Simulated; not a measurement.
# Calculated records

The Mo2COS MXene bilayer (AA) between two gates. The cell holds 10 atoms: 2 S, 4 Mo, 2 C and 2 O. Its edges and angles: a = 3.139 Å, b = 3.139 Å, c = 55.871 Å, α = 90.0°, β = 90.0°, γ = 120.0°. Regions: layer 1: Mo2COS MXene, 5 atoms (1 S, 2 Mo, 1 C and 1 O); layer 2: Mo2COS MXene, 5 atoms (1 S, 2 Mo, 1 C and 1 O). Vacuum lies along c. The calculation used plane-wave DFT, PBE-D3(BJ), built-in PAW (and 1 further level or step), with cutoff 420 eV, 30×30×1 k-mesh, Fermi-Dirac occupations, smearing width 0.05 eV, 2 layers, stack Mo2COS MXene bilayer (AA), gates two, opposite, displacement field 0, PAW set soft 2, distance from the layer to a gate 6 Å in one of its runs. The gap with uncharged gates is none. The electrostatic distance between the gates is 10.5 Å, the geometric distance between the gates is 24.6 Å and the gap at 5.43 V/nm is none. It took 9 runs, 18 min in all on 4 threads of Intel Xeon Platinum 8259CL at 2.50GHz (Skylake/Cascade Lake), shared host (the runs of this entry). The stack has no gap, with or without a field of 5.4 V/nm. The layers screen the field: the voltage is that of a vacuum gap 14.1 Å narrower than the real distance. This run has no spin polarisation, although Mo can carry a moment. The program's warnings: xc potential rough in thin density. The main runs have no spin polarisation; a magnetic state could lie lower and would change these results. Spin-orbit coupling is left out, which matters for the bands of elements this heavy. The MXene's terminations sit over the metal atoms of its far layer; the site over carbon or nitrogen, which some compounds prefer, was not run.

[Hosts, paths, dates, database ids (printed as entryN), source tags and the programs' standing remarks are cut or masked in the printed files.]

[Maps of the electrostatic potential energy from the program leave out the sawtooth potential of an applied field or a dipole correction, so their vacuum need not be flat; planar profiles and work functions include it.]
